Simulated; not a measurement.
# BaNi2P2 (I4/mmm): electron–phonon coupling and resistivity, part 2 of 3

Aim: how strongly do electrons couple to phonons in BaNi2P2 (I4/mmm), and what resistivity does that give?

DFT PBEsol, scalar-relativistic, plane waves, PAW.

So far. Step 2 (Relaxing cell and atoms): The largest force is now 0.0035 eV/Å and the largest stress component 0.022 GPa. Step 3 (Tight relaxation): The largest force is now 8.0e-4 eV/Å and the largest stress component 0.0059 GPa, small enough for phonons. The relaxed cell has a = 3.858, c = 11.861 Å (conventional setting).

**4. Electron–phonon run: q 3×3×3, k 9×9×9, scattering 16×16×16**

Phonons, couplings and the Boltzmann equation in one run.

Contents of input.yaml:

```yaml
crystal:
  lattice:
    - [-1.9287590259, 1.9287590259, 5.9306970377]
    - [1.9287590259, -1.9287590259, 5.9306970377]
    - [1.9287590259, 1.9287590259, -5.9306970377]
  atoms:
    - { symbol: Ba, position: [0.0, 0.0, 0.0] }
    - { symbol: Ni, position: [0.75, 0.25, 0.5] }
    - { symbol: Ni, position: [0.25, 0.75, 0.5] }
    - { symbol: P, position: [0.6568529505, 0.6568529505, 0.0] }
    - { symbol: P, position: [0.3431470495, 0.3431470495, 0.0] }
kpoints:
  mp_grid: { grid: [9, 9, 9] }
hamiltonian:
  xc: pbesol
scf:
  occupations: { method: methfessel_paxton, width: 0.2 }
output:
  eigenvalues: true
phonons:
  method: dfpt
  qmesh: [3, 3, 3]
  temperatures: { t_max: 1000, t_step: 50 }
  qpath:
    path:
      - [0.0, 0.0, 0.0]
      - [0.0, 0.0, 0.5]
      - [0.25, 0.25, 0.25]
      - [0.0, 0.5, 0.0]
      - [0.0, 0.0, 0.0]
      - [0.5, 0.5, -0.5]
    npoints: 6
  electrical_resistivity:
    mesh: [16, 16, 16]
    temperatures: [20.0, 50.0, 80.0, 100.0, 150.0, 200.0, 273.0, 300.0, 400.0, 500.0, 600.0, 800.0]
  superconductivity: { mesh: [16, 16, 16] }
```

Started as:

```console
dft run input.yaml --threads 16 --pin off --max-ram 61440MiB --backend cuda --events-out ev --progress --plain --runs-dir out
```

Numbers of over 12 decimals in the logs are rounded to 6 here.

The log of the run:

```text
Warning: phonons: the dynamical matrix that this run interpolates holds no multipole term above the dipole-dipole one, and a site of this crystal is no centre of inversion, so its interpolated transverse optical and acoustic branches and sound speeds can stay off near Gamma, and the density of states and the thermodynamics with them. What a run solves at a wave vector of phonons.qpoints, Gamma apart, where the deck admits one, is free of this, and under fd what a larger phonons.supercell samples
[...]
Crystal: 5 atoms, lattice volume = 88.251 Å³
Basis set: ecut = 420 eV, 1719 PW (Γ), exchange–correlation on 90×90×90 points (8 copies of the dense FFT grid, shifted against one another)
Bands: 34, of which v1, the nominal top of the filled ones, is band 28 counted from 1 (27 counted from 0)
Symmetry: 16 space group operations
k-points: 75 of 729
[...]
SCF iter   1: F=—  HF=-18956.942198 eV  |F-HF|=—  |Δ(HF+E_count)|=         —  Δρ=1.19e-2  dr2=7.07e-2  ethr=1.77e-3  ⟨swp⟩=8.1  Hψ=12289  notcnv=0
[...]
SCF iter   2: F=—  HF=-18956.930095 eV  |F-HF|=—  |Δ(HF+E_count)|=   1.21e-2  S|Δr|=    0.00e0  Δρ=2.65e-3  dr2=5.01e-3  ethr=1.26e-4  ⟨swp⟩=2.0  Hψ=4937  notcnv=0
[...]
SCF iter  11: F=-18956.929070 eV  HF=-18956.929070 eV  |F-HF|=1.09e-11  |Δ(HF+E_count)|=  1.09e-11  S|Δr|=    0.00e0  Δρ=6.95e-8  dr2=6.55e-12  ethr=1.00e-12  ⟨swp⟩=11.6  Hψ=22158  notcnv=0
SCF 1 converged in 11 iterations: F = -18956.929070 eV  dr2 = 6.55e-12
[...]
iter 1 solved again at ethr=4.50e-7 eV; its pass at ethr=3.10e-3 eV (dr2=2.52e-4 eV) is discarded
SCF iter   1: F=—  HF=-18956.928857 eV  |F-HF|=—  |Δ(HF+E_count)|=         —  Δρ=2.25e-6  dr2=2.23e-9  ethr=4.50e-7  ⟨swp⟩=3.9  Hψ=20126  notcnv=0
[...]
SCF 2 converged in 7 iterations: F = -18956.929070 eV  dr2 = 1.22e-13
[...]
SCF 3 converged in 11 iterations: F = -18956.929070 eV  dr2 = 6.59e-12
[...]
SCF converged after 11 iterations
[...]
Hall coefficient in a weak field at 50 K (a third of the trace): -7.362e-11 m³/C (as a tensor it moves by 12.1 % between the two finest meshes); by each state's relaxation time: -5.823e-11 m³/C; by a constant relaxation time: -5.016e-11 m³/C
  mean free path at 80 K (of a tensor a third of its trace): 24.0 nm by what each carries, 20.9 by the Fermi surface alone
[...]
the resistivity times a path that all electrons share, by the Fermi surface of the deck's mesh alone (a third of the trace): 1.159e-15 Ω·m²
  not converged in the mesh (λ; λ_tr; the resistivity at 20 K by 10.58 %; the resistivity at 50 K by 13.66 %; the resistivity at 80 K by 13.35 %; the resistivity at 100 K by 13.24 %; the resistivity at 150 K by 12.89 %; the resistivity at 200 K by 12.34 %; the resistivity at 273 K by 11.41 %; the resistivity at 300 K by 11.06 %; the resistivity at 400 K by 9.87 %; the resistivity at 500 K by 8.84 %; the resistivity a [...]
  vibrations of 27 cells: unjudged by the run; compare a larger repeat
  the changes of the potential over all sites missed a rigid shift's by 0.00 % (the site terms' by 0.01 %)
  at the force constants' own smearing the fine mesh and the k-points of their solves give squared frequencies that differ by 4.6 % of the larger at the most, at (0, 0, 0)
--- Superconductivity: potentials and phonons of a 3×3×3 supercell ---
           mesh         λ    ħω_log (meV)  μ* declared at (meV)
       16×16×16    0.6053          15.737               21.339
          8×8×8    0.6282          15.848               21.490
          4×4×4    0.5909          15.974               21.506
  λ by the species' shares of the modes' patterns: Ba 0.1437, Ni 0.2773, P 0.1842
  with the Fermi level up to 42.4 meV (the hardest mode) off, states and modes as they are: density of states 1.7307 to 1.7591 /eV of one spin and cell, λ 0.6007 to 0.6094
  transition temperature on the deck's mesh (K), isotropic and anisotropic, restricted to the Fermi surface (FSR) and over the full bandwidth (FBW), and the last with the density of states resolved in a narrower window:
        μ*   McMillan   Allen–Dynes      iso. FSR      iso. FBW    aniso. FSR    aniso. FBW  narrow window
      0.08      5.229         5.417         4.912         4.916         5.122         5.123          5.127
      0.10      4.288         4.428         3.920         3.923         4.127         4.128          4.131
      0.12      3.431         3.533         3.056         3.059         3.259         3.260          3.261
      0.13      3.036         3.122         2.672         2.676         2.871         2.872          2.873
      0.14      2.665         2.737         2.320         2.324         2.514         2.515          2.516
      0.16      1.997         2.046         1.708         1.712         1.889         1.891          1.891
      0.20      0.970         0.991         0.824         0.828         0.971         0.974          0.972
  isotope coefficients −∂ln Tc/∂ln M under μ* = 0.13, the force constants as they are, of the isotropic transitions restricted to the Fermi surface and over the full bandwidth: Ba 0.092 and 0.092, Ni 0.207 and 0.207, P 0.085 and 0.085
  gaps at the Fermi level over the full bandwidth under μ* = 0.1, 1.032 K: 0.472 to 0.854 meV
[...]
not converged in the mesh (λ, the transition temperature): between neighbouring meshes, the two finest first, λ moves by 3.78 % and 5.93 % and the anisotropic transition temperature over the full bandwidth at μ* = 0.13 by 14.04 % and 20.31 %; converged means that the two finest part by at most 2.00 % and 5.00 %
  vibrations of 27 cells: unjudged by the run; compare a larger repeat
[...]
```

Run time: 1.9 min. Hardware: 1 × NVIDIA GB200 with 16 threads of Arm Neoverse V2, shared host; peak memory 8.3 GiB.

This step gave:

| Quantity | Value |
| --- | --- |
| zero-point energy | 0.1821 eV/cell |
| share of imaginary modes in the plain interpolation between solved wavevectors | 0 |
| highest frequency, solved or plainly interpolated | 343.4 cm⁻¹ |
| mean sound speed | 3.003 km/s |
| Debye temperature elastic | 343 K |
| Debye temperature (second moment) | 415 K |
| resistivity at 300 K | 33.23 μΩ cm, mean of the axes |
| coupling constant λ | 0.6053 |
| density of states at the Fermi level | 1.745 states/eV a spin and cell |
| log mean phonon energy ħω_log | 15.74 meV |
| transport coupling constant λ_tr | 0.6865, 0.6865, 0.639 (xx, yy, zz) |
| Drude plasma energy | 5.511, 5.511, 3.844 eV (xx, yy, zz) |
| resistivity times mean free path | 8.111, 8.111, 18.53 × 10⁻¹⁶ Ω m² (xx, yy, zz) |
| second-moment phonon energy ħω₂ | 21.34 meV |

The Eliashberg function α²F has structure finer than the step of the table below, so its rows give means over 2 meV, whole bins alone (the curve runs from 0.166 to 42.3 meV). Peaks (meV: height): α²F 9.4: 0.330, 13.8: 0.493, 14.7: 0.463, 22.7: 0.225, 37.3: 0.545, 40.3: 0.518, 41.6: 0.672; α²F tr 9.4: 0.409, 13.8: 0.510, 14.7: 0.521, 36.3: 0.544, 37.3: 0.661, 40.3: 0.507, 41.6: 0.655.

The Eliashberg function α²F by phonon energy; means over each step:

```csv
phonon energy (meV),α²F,α²F tr
2,6.3e-4,2.7e-4
4,0.00374,0.00278
6,0.0135,0.0119
8,0.0880,0.0948
10,0.254,0.309
12,0.204,0.237
14,0.426,0.463
16,0.301,0.331
18,0.138,0.149
20,0.0495,0.0628
22,0.0939,0.103
24,0.0237,0.0236
26,0,0
28,0,0
30,0,0
32,0,0
34,0,0
36,0.239,0.320
38,0.245,0.280
40,0.310,0.296
```

Resistivity, by row:

```csv
T (K),ρ_xx (μΩ cm),ρ_yy,ρ_zz,"ρ by Ziman's lowest order, mean","ρ by relaxation times, mean",within 2 % of the coarser mesh
20,0.04238,0.04238,0.1083,0.1238,0.06904,no
50,1.499,1.499,2.902,2.399,1.88,no
80,4.144,4.144,7.856,5.876,5.074,no
100,6.045,6.045,11.48,8.379,7.4,no
150,10.92,10.92,20.96,14.84,13.45,no
200,15.78,15.78,30.49,21.29,19.51,no
273,22.71,22.71,44.19,30.59,28.21,no
300,25.24,25.24,49.21,34,31.39,no
400,34.49,34.49,67.76,46.56,43.1,no
500,43.69,43.69,86.43,59.15,54.82,no
600,52.87,52.87,105.4,71.82,66.63,no
800,71.33,71.33,144.2,97.61,90.65,no
```

By its own test the run is not converged in the mesh. λ = 0.605 and 33.2 μΩ cm at 300 K. The run's own test puts 11 % between its two finest meshes on the component of the resistivity at 300 K that moves most, so it is not converged.

(Continued in part 3 of 3.)

[Logs are printed without paths, hosts, clocks, repeated set-up lines and the standing remarks that a program may print on its own settings, such as how far it seeks lower states.]

[Hosts, paths, dates, database ids (printed as entryN), source tags and the programs' standing remarks are cut or masked in the printed files.]
